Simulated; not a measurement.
# YI3 bilayer (AB) in a perpendicular field, part 3 of 3

Aim: how the YI3 bilayer (AB) screens a field along its normal, and what the field does to its bands. A positive field points along +c.

Plane-wave DFT, PBE-D3(BJ), built-in PAW (the session's first sound run).

So far, gap on the k-mesh (eV): step 2 (relaxation) 2.79; step 3 (band structure, smearing width 0.02585 eV, field 0) 2.79; step 4 (band structure, smearing width 0.02585 eV, field 0.05 V/Å) 2.73; step 5 (band structure, smearing width 0.02585 eV, field -0.05 V/Å) 2.73.

**6. Single point, field 0.1 V/Å**

input.yaml

```yaml
crystal:
  lattice:
    - [7.4546581051, 0.0, 0.0]
    - [-3.7273290526, 6.4559232956, 0.0]
    - [0.0, 0.0, 28.425542282]
  atoms:
    - { symbol: I, position: [0.6585459335, -0.0003381513, 0.316616651] }
    - { symbol: I, position: [0.0003381513, 0.6588840848, 0.316616651] }
    - { symbol: I, position: [0.3411159152, 0.3414540665, 0.316616651] }
    - { symbol: "Y", position: [0.3333333333, 0.6666666667, 0.3787065821] }
    - { symbol: "Y", position: [0.6666666667, 0.3333333333, 0.3784478339] }
    - { symbol: I, position: [0.3404403832, 0.0004161721, 0.4402764361] }
    - { symbol: I, position: [-0.0004161721, 0.3400242111, 0.4402764361] }
    - { symbol: I, position: [0.6599757889, 0.6595596168, 0.4402764361] }
    - { symbol: I, position: [0.3262262835, 0.3329171613, 0.5597235639] }
    - { symbol: I, position: [0.6670828387, 0.9933091222, 0.5597235639] }
    - { symbol: I, position: [0.0066908778, 0.6737737165, 0.5597235639] }
    - { symbol: "Y", position: [0.0, 0.0, 0.6215521661] }
    - { symbol: "Y", position: [0.3333333333, 0.6666666667, 0.6212934179] }
    - { symbol: I, position: [0.0081207332, 0.3336714846, 0.683383349] }
    - { symbol: I, position: [0.6663285154, 0.6744492485, 0.683383349] }
    - { symbol: I, position: [0.3255507515, 0.9918792668, 0.683383349] }
kpoints:
  mp_grid: { grid: [6, 6, 1] }
  band_path:
    path: [[0, 0, 0], [0.5, 0, 0], [0.33333333, 0.33333333, 0], [0, 0, 0]]
    npoints: 16
hamiltonian:
  xc: pbe
  dispersion: d3bj
scf:
  occupations: { method: fermi_dirac, width: 0.02585 }
  convergence: { dr2_threshold: 1.0e-10 }
efield:
  axis: 3
  dipole_correction: true
  ramp_position: 0.968
  ramp_width: 0.064
  amplitude: 0.1
output:
  write_potential: true
  write_density: true
  volumetric_format: npy
```

On the command line:

```
$ dft run input.yaml --threads 4 --pin off --max-ram 12288MiB --backend cpu --events-out ev --progress --plain --runs-dir out
```

Numbers of over 12 decimals in the logs are rounded to 6 here.

Log:

```text
[...]
Crystal: 16 atoms, lattice volume = 1368.028 Å³
Basis set: ecut = 420 eV, 26819 PW (Γ)
Bands: 149, of which v1, the nominal top of the filled ones, is band 124 counted from 1 (123 counted from 0)
Symmetry: 3 space group operations
k-points: 8 of 36 (time reversal used)
[...]
k-point 0: bands = [... 120 lower, -1.1722, -1.1722, -0.9949, -0.9949, 2.1936, 2.2069, 2.2069, 2.3648, ... 21 higher]
  k-point 1: bands = [... 120 lower, -1.2586, -1.2320, -1.1560, -1.0534, 2.0731, 2.1214, 2.1900, 2.2423, ... 21 higher]
  k-point 2: bands = [... 120 lower, -1.3330, -1.3132, -1.2119, -1.1347, 1.8199, 1.9674, 2.0045, 2.1350, ... 21 higher]
  k-point 7: bands = [... 120 lower, -1.4004, -1.3715, -1.2407, -1.2404, 1.7400, 1.7422, 1.8769, 1.9124, ... 21 higher]
[key lines of the parts left out:]
SCF converged after 13 iterations
Free energy (F): -105576.584841 eV
Fermi energy:    0.327892 eV
Dipole field:    D = 0.037256 V/Å  (p = 0.281662 e·Å, saw-weighted, corrected)
```

It took 2.9 min on 4 threads of Intel Xeon Platinum 8259CL at 2.50GHz (Skylake/Cascade Lake), shared host; peak memory 7.4 GiB; 11 min of CPU time.

The dipole is 0.282 e·Å, and the gap 2.655 eV.

**7. Atoms held, field 0.2 V/Å**

input.yaml, as its differences from that of step 6:

```diff
@@ -38,3 +38,3 @@
   ramp_width: 0.064
-  amplitude: 0.1
+  amplitude: 0.2
 output:
```

Log:

```text
[...]
Crystal: 16 atoms, lattice volume = 1368.028 Å³
Basis set: ecut = 420 eV, 26819 PW (Γ)
Bands: 149, of which v1, the nominal top of the filled ones, is band 124 counted from 1 (123 counted from 0)
Symmetry: 3 space group operations
k-points: 8 of 36 (time reversal used)
[...]
k-point 0: bands = [... 120 lower, -1.1791, -1.1791, -0.9108, -0.9108, 2.1113, 2.1243, 2.1243, 2.3474, ... 21 higher]
  k-point 1: bands = [... 120 lower, -1.2496, -1.2024, -1.0938, -0.9702, 1.9912, 2.0417, 2.1097, 2.3209, ... 21 higher]
  k-point 2: bands = [... 120 lower, -1.3841, -1.2585, -1.1574, -1.0519, 1.7382, 1.8987, 2.0623, 2.0864, ... 21 higher]
  k-point 7: bands = [... 120 lower, -1.3965, -1.3598, -1.1567, -1.1558, 1.6589, 1.6594, 1.8051, 1.9912, ... 21 higher]
[key lines of the parts left out:]
SCF converged after 13 iterations
Free energy (F): -105576.627093 eV
Fermi energy:    0.328503 eV
Dipole field:    D = 0.074523 V/Å  (p = 0.563411 e·Å, saw-weighted, corrected)
```

Wall time 2.9 min (4 threads); peak memory 7.4 GiB.

The dipole is 0.563 e·Å, and the gap 2.488 eV.

**8. Single point, field 0.3 V/Å**

input.yaml, as its differences from that of step 7:

```diff
@@ -36,6 +36,8 @@
   dipole_correction: true
-  ramp_position: 0.968
-  ramp_width: 0.064
-  amplitude: 0.2
+  ramp_position: 0.9655
+  ramp_width: 0.0691
+  amplitude: 0.3
 output:
+  dos: { projected: true, e_range: [-6, 5] }
+  bader: true
   write_potential: true
@@ -43 +45,2 @@
   volumetric_format: npy
+  elf: true
```

Log:

```text
[...]
Crystal: 16 atoms, lattice volume = 1368.028 Å³
Basis set: ecut = 420 eV, 26819 PW (Γ)
Bands: 149, of which v1, the nominal top of the filled ones, is band 124 counted from 1 (123 counted from 0)
Symmetry: 3 space group operations
k-points: 8 of 36 (time reversal used)
[...]
1      I     -0.6413     0.0000
     2      I     -0.6413     0.0000
     3      Y      1.8772     0.0000
     4      Y      1.8768     0.0000
     5      I     -0.6158     0.0000
     6      I     -0.6158     0.0000
     7      I     -0.6158     0.0000
[...]
12      Y      1.8781     0.0000
    13      I     -0.6124     0.0000
    14      I     -0.6124     0.0000
    15      I     -0.6124     0.0000
  estimated error of the sums over rays = 3.3e-4 e
[key lines of the parts left out:]
SCF converged after 13 iterations
Free energy (F): -105576.697529 eV
Fermi energy:    0.330373 eV
Dipole field:    D = 0.111816 V/Å  (p = 0.845351 e·Å, saw-weighted, corrected)
```

The job ended after 3.8 min (4 threads; peak memory 7.9 GiB; 15 min of CPU time).

The dipole is 0.845 e·Å, and the gap 2.317 eV.

**9. Response, atoms held**

This step: plane-wave DFT, PBE-D3(BJ), built-in PAW; response to a field along the normal, atoms held.

The dipoles give the slope, and the difference of two potentials shows where the field is screened.

This step gave:

```yaml
equivalent_conductor_thickness_p_eps_0ae: 10.59 Å
distance_between_the_outer_atoms: 10.43 Å
```

The dipole of the cell by applied field:

```
applied field (V/Å)  dipole of the cell (e·Å)
             -0.050                    -0.141
              0.000                   -3.7e-6
              0.050                     0.141
              0.100                     0.282
              0.200                     0.563
              0.300                     0.845
```

Local field over the applied field, running mean. From the potentials at -0.05 and 0.05 V/Å; running mean over 2.5 Å. The local field over applied field by z:

```
z (Å)  local field over applied field
  4.5                           0.999
  5.0                           0.996
  5.5                           0.987
  6.0                           0.962
  6.5                           0.903
  7.0                           0.788
  7.5                           0.630
  8.0                           0.457
  8.5                           0.298
  9.0                           0.186
  9.5                           0.150
 10.0                           0.158
 10.5                           0.169
 11.0                           0.169
 11.5                           0.159
 12.0                           0.150
 12.5                           0.180
 13.0                           0.263
 13.5                           0.356
 14.0                           0.408
 14.5                           0.405
 15.0                           0.344
 15.5                           0.248
 16.0                           0.171
 16.5                           0.150
 17.0                           0.161
 17.5                           0.170
 18.0                           0.168
 18.5                           0.156
 19.0                           0.151
 19.5                           0.198
 20.0                           0.319
 20.5                           0.483
 21.0                           0.655
 21.5                           0.808
 22.0                           0.915
 22.5                           0.968
 23.0                           0.989
 23.5                           0.996
 24.0                           0.999
```

Electrons, planar mean, per unit field. Table of induced electron density by z:

```
z (Å)  induced electron density (e/Å³ per V/Å)
  4.5                                   5.0e-6
  5.0                                   1.7e-5
  5.5                                   5.6e-5
  6.0                                   1.7e-4
  6.5                                   4.9e-4
  7.0                                  0.00128
  7.5                                  0.00268
  8.0                                  0.00336
  8.5                                  0.00157
  9.0                                   6.8e-4
  9.5                                  -1.9e-4
 10.0                                 -0.00128
 10.5                                  -6.6e-4
 11.0                                   6.3e-4
 11.5                                  0.00126
 12.0                                   2.2e-4
 12.5                                  -6.3e-4
 13.0                                 -0.00152
 13.5                                 -0.00266
 14.0                                 -0.00113
 14.5                                  0.00150
 15.0                                  0.00260
 15.5                                  0.00144
 16.0                                   3.7e-4
 16.5                                  -3.4e-4
 17.0                                 -0.00131
 17.5                                  -4.5e-4
 18.0                                   8.5e-4
 18.5                                  0.00118
 19.0                                   1.5e-4
 19.5                                  -9.2e-4
 20.0                                 -0.00175
 20.5                                 -0.00340
 21.0                                 -0.00246
 21.5                                 -0.00112
 22.0                                  -4.3e-4
 22.5                                  -1.5e-4
 23.0                                  -4.7e-5
 23.5                                  -1.4e-5
 24.0                                  -4.1e-6
```

The smaller of the gaps on the path and on the k-mesh, counted as 0 under 0.03 eV. Table of gap by applied field:

```
applied field (V/Å)  gap (eV)
             -0.050      2.73
              0.000      2.79
              0.050      2.73
              0.100      2.65
              0.200      2.49
              0.300      2.32
```

By hand: between -0.05 and 0.05 V/Å the dipole changes by 0.2816 e·Å, a slope of 2.816 e·Å²/V. A perfect conductor of thickness t has p = ε₀AEt, so t = 180.95 × 2.816 / 48.127 = 10.59 Å (e/ε₀ = 180.95 V·Å, A in Å²).

The induced dipole is that of a conductor 10.59 Å thick.

**10. Varying the input: kpoints.mp_grid.shift = [0.5, 0.5, 0.0]**

This step: plane-wave DFT, PBE-D3(BJ), built-in PAW.

A run with a changed input: it repeats the earlier run at 0.05 V/Å with kpoints.mp_grid.shift to [0.5, 0.5, 0.0].

input.yaml, as its differences from that of step 8:

```diff
@@ -23,3 +23,3 @@
 kpoints:
-  mp_grid: { grid: [6, 6, 1] }
+  mp_grid: { grid: [6, 6, 1], shift: [0.5, 0.5, 0.0] }
   band_path:
@@ -36,8 +36,6 @@
   dipole_correction: true
-  ramp_position: 0.9655
-  ramp_width: 0.0691
-  amplitude: 0.3
+  ramp_position: 0.97
+  ramp_width: 0.06
+  amplitude: 0.05
 output:
-  dos: { projected: true, e_range: [-6, 5] }
-  bader: true
   write_potential: true
@@ -45,2 +43 @@
   volumetric_format: npy
-  elf: true
```

Log:

```text
Warning: crystal.symmetry: narrowed to the stabiliser of the k-point mesh — unitary ops 3 → 1; excluded 2 operations that carry a point of the 6×6×1 mesh (shift [0.5, 0.5, 0]) off the mesh (the run samples exactly the mesh kpoints.mp_grid names, as under crystal.symmetry.detect: false, and its converged state has the mesh's symmetry, not the crystal's; ε∞, the Born charges and the force constants of a linear response (`dielectric:` by the response, `phonons.method: dfpt`) are averaged over those of the crystal's operations that the state keeps within a tolerance, where `mesh_tensors`, `unaveraged_element` or `gamma_mean_max_change_ev_ang2` stands beside them; [rest of the remark cut]
[...]
Crystal: 16 atoms, lattice volume = 1368.028 Å³
Basis set: ecut = 420 eV, 26819 PW (Γ)
Bands: 149, of which v1, the nominal top of the filled ones, is band 124 counted from 1 (123 counted from 0)
Symmetry: 1 space group operations
k-points: 18 of 36 (time reversal used)
[...]
SCF iter  13: F=-105576.574273 eV  HF=-105576.574273 eV  |F-HF|=2.91e-11  |Δ(HF+E_count)|=  2.91e-10  Δρ=3.25e-8  dr2=2.87e-11  ethr=1.00e-12  p=0.141 e·Å  D=1.86e-2 V/Å  ΔV_dip=-0.53 eV  dr2_dipole=2.46e-13  V_vac-E_F(+/−)=5.41/4.63 eV  ⟨swp⟩=13.3  Hψ=12695  notcnv=0
SCF 1 converged in 13 iterations: F = -105576.574273 eV  dr2 = 2.87e-11
[...]
SCF converged after 13 iterations
Free energy (F): -105576.574273 eV
[...]
Internal energy: -105576.574273 eV  (E = F + TS)
E sigma→0 (E₀):  -105576.574273 eV
Fermi energy:    0.326338 eV
Dipole field:    D = 0.018627 V/Å  (p = 0.140823 e·Å, saw-weighted, corrected)
Work function:   not extracted (applied field tilts the vacuum); planar V_es + V_field profile in the machine report
[...]
--- Band table (eV; the first three rows and the last of 18) ---
  k-point 0: bands = [... 120 lower, -1.2497, -1.1907, -1.1651, -1.0782, 2.1448, 2.1743, 2.2157, 2.2421, ... 21 higher]
  k-point 1: bands = [... 120 lower, -1.3614, -1.2908, -1.2136, -1.1711, 1.9318, 2.0102, 2.0426, 2.1155, ... 21 higher]
  k-point 2: bands = [... 120 lower, -1.3988, -1.3065, -1.2672, -1.1855, 1.7209, 1.8030, 1.9420, 2.0251, ... 21 higher]
  k-point 17: bands = [... 120 lower, -1.3767, -1.2943, -1.2549, -1.1885, 1.8035, 1.8886, 1.9749, 2.0559, ... 21 higher]
```

Wall time 4.1 min (4 threads); peak memory 7.4 GiB.

This step gave:

```
gap on the k-mesh                  : 2.769 eV
dipole along the normal            : 0.1408 e·Å
gap along the path                 : 2.733 eV
smallest direct gap along the path : 2.873 eV
gap, the smaller of path and mesh  : 2.733 eV
```

Deep bands are left out, so band numbers here count from the lowest band kept and differ from the log's. Electronic bands along the path, in eV, zero at the Fermi level of the run, which the smearing sets inside the gap; v1 is the highest filled band, c1 the lowest empty one:

```
  point     v4     v3     v2     v1    c1    c2    c3    c4
      Γ  -1.47  -1.47  -1.36  -1.36  1.91  1.92  1.92  2.00
halfway  -1.66  -1.58  -1.52  -1.46  1.67  1.75  1.77  1.85
      M  -1.72  -1.65  -1.58  -1.50  1.37  1.46  1.64  1.72
halfway  -1.70  -1.64  -1.61  -1.55  1.41  1.48  1.55  1.63
      K  -1.70  -1.68  -1.61  -1.60  1.45  1.46  1.53  1.55
halfway  -1.72  -1.63  -1.53  -1.51  1.66  1.68  1.75  1.78
      Γ  -1.47  -1.47  -1.36  -1.36  1.91  1.92  1.92  2.00
```

```
                               quantity  this run  earlier run  difference
          dipole along the normal (e·Å)    0.1408       0.1408      1.5e-7
                gap along the path (eV)     2.733        2.733     -1.0e-6
smallest direct gap along the path (eV)     2.873        2.873     -1.0e-6
                 gap on the k-mesh (eV)     2.769        2.733       0.036
```

What moves beyond 0.01 in its unit (for the dipole 0.5 % and 5e-5 e·Å): gap on the k-mesh (+0.036 eV).

**11. A changed input**

This step: plane-wave DFT, PBE-D3(BJ), built-in PAW, but for the change named below.

Another changed input: it repeats the earlier run at 0.05 V/Å with hamiltonian.xc from pbe to revpbe, scf.occupations.width from 0.02585 removed and scf.occupations.method from fermi_dirac to tetrahedron_uncorrected.

input.yaml, as its differences from that of step 10:

```diff
@@ -23,3 +23,3 @@
 kpoints:
-  mp_grid: { grid: [6, 6, 1], shift: [0.5, 0.5, 0.0] }
+  mp_grid: { grid: [6, 6, 1] }
   band_path:
@@ -28,6 +28,6 @@
 hamiltonian:
-  xc: pbe
+  xc: revpbe
   dispersion: d3bj
 scf:
-  occupations: { method: fermi_dirac, width: 0.02585 }
+  occupations: { method: tetrahedron_uncorrected }
   convergence: { dr2_threshold: 1.0e-10 }
```

Log:

```text
band count auto-derived: 150 (N_el = 248.0; filled up to band 124; 149 by the electrons, moments and atoms)
[...]
Crystal: 16 atoms, lattice volume = 1368.028 Å³
Basis set: ecut = 420 eV, 26819 PW (Γ)
Bands: 150, of which v1, the nominal top of the filled ones, is band 124 counted from 1 (123 counted from 0)
Symmetry: 3 space group operations
k-points: 8 of 36 (time reversal used)
[...]
SCF iter  13: F=-105677.789466 eV  HF=-105677.789466 eV  |F-HF|=5.82e-11  |Δ(HF+E_count)|=   3.25e-9  Δρ=6.40e-8  dr2=4.37e-11  ethr=1.00e-12  p=0.140 e·Å  D=1.86e-2 V/Å  ΔV_dip=-0.53 eV  dr2_dipole=1.05e-16  V_vac-E_F(+/−)=6.70/5.93 eV  ⟨swp⟩=8.2  Hψ=5347  notcnv=0
SCF 1 converged in 13 iterations: F = -105677.789466 eV  dr2 = 4.37e-11
[...]
SCF converged after 13 iterations
Stability not checked: this state was not tested for a lower state beside it, because the mixer in use, unlike msr1, does not test its closes by its own steps (another_mixer; see scf.mixing.algorithm and scf.lower_state_search)
Free energy (F): -105677.789466 eV
[...]
Internal energy: -105677.789466 eV  (E = F + TS)
E sigma→0 (E₀):  -105677.789466 eV
Fermi energy:    -0.967448 eV
Dipole field:    D = 0.018552 V/Å  (p = 0.140256 e·Å, saw-weighted, corrected)
Work function:   not extracted (applied field tilts the vacuum); planar V_es + V_field profile in the machine report
[...]
--- Band table (eV; the first three rows and the last of 8) ---
  k-point 0: bands = [... 120 lower, -1.0749, -1.0749, -0.9674, -0.9674, 2.3536, 2.3623, 2.3623, 2.4459, ... 22 higher]
  k-point 1: bands = [... 120 lower, -1.2080, -1.1359, -1.1063, -1.0231, 2.2307, 2.2747, 2.3205, 2.3453, ... 22 higher]
  k-point 2: bands = [... 120 lower, -1.2923, -1.2112, -1.1596, -1.1019, 1.9820, 2.0712, 2.1451, 2.2300, ... 22 higher]
  k-point 7: bands = [... 120 lower, -1.3035, -1.2785, -1.2083, -1.2059, 1.9024, 1.9073, 1.9871, 2.0003, ... 22 higher]
```

Elapsed: 2.8 min, on 4 threads; peak memory 7.5 GiB; 11 min of CPU time.

This step gave:

```yaml
gap_on_the_k_mesh: 2.796 eV
dipole_along_the_normal: 0.1403 e·Å
gap_along_the_path: 2.796 eV
smallest_direct_gap_along_the_path: 2.931 eV
gap_the_smaller_of_path_and_mesh: 2.796 eV
```

The electronic bands at the labelled points (eV, zero at the Fermi level):

```
  point  band 121  band 122  band 123  band 124  band 125  band 126  band 127  band 128
      Γ     -0.11     -0.11      0.00      0.00      3.32      3.33      3.33      3.41
halfway     -0.30     -0.22     -0.16     -0.10      3.08      3.16      3.19      3.26
      M     -0.36     -0.28     -0.22     -0.13      2.80      2.88      3.05      3.14
halfway     -0.34     -0.28     -0.24     -0.18      2.83      2.91      2.97      3.05
      K     -0.34     -0.31     -0.24     -0.24      2.87      2.87      2.95      2.97
halfway     -0.35     -0.27     -0.17     -0.14      3.08      3.09      3.16      3.19
      Γ     -0.11     -0.11      0.00      0.00      3.32      3.33      3.33      3.41
```

```
                               quantity  this run  earlier run  difference
          dipole along the normal (e·Å)    0.1403       0.1408     -5.7e-4
                gap along the path (eV)     2.796        2.733       0.063
smallest direct gap along the path (eV)     2.931        2.873       0.058
                 gap on the k-mesh (eV)     2.796        2.733       0.063
```

What moves beyond 0.01 in its unit (for the dipole 0.5 % and 5e-5 e·Å): gap on the k-mesh (+0.0632 eV), gap along the path (+0.0632 eV) and smallest direct gap along the path (+0.058 eV).

**12. Summary of results**

| Property | Result |
| --- | --- |
| gap without field | 2.79 eV |
| ionisation energy, upper face | 6.41 eV |
| electron affinity, upper face | 3.63 eV |
| equivalent conductor thickness, atoms held | 10.6 Å |

What this shows: The induced dipole equals that of a perfect conductor 10.59 Å thick, while the outer atoms lie 10.43 Å apart; an out-of-plane ε follows only once a thickness t is chosen, by 1 − 1/ε = 10.59 Å / t. The gap goes from 2.79 eV to 2.32 eV at 0.3 V/Å. In a field the lowest empty level of a wide-gap layer can be a state in the vacuum, whose place depends on the cell. With the field reversed the gap is 2.73 eV at -0.05 V/Å. Semilocal functionals give gaps that are too small, and excitons are not included. Spin-orbit coupling is left out, which matters for the bands of elements this heavy.

[Logs are printed without paths, hosts, clocks, repeated set-up lines and the standing remarks that a program may print on its own settings, such as how far it seeks lower states.]

[Hosts, paths, dates, database ids (printed as entryN), source tags and the programs' standing remarks are cut or masked in the printed files.]

[Maps of the electrostatic potential energy from the program leave out the sawtooth potential of an applied field or a dipole correction, so their vacuum need not be flat; planar profiles and work functions include it.]
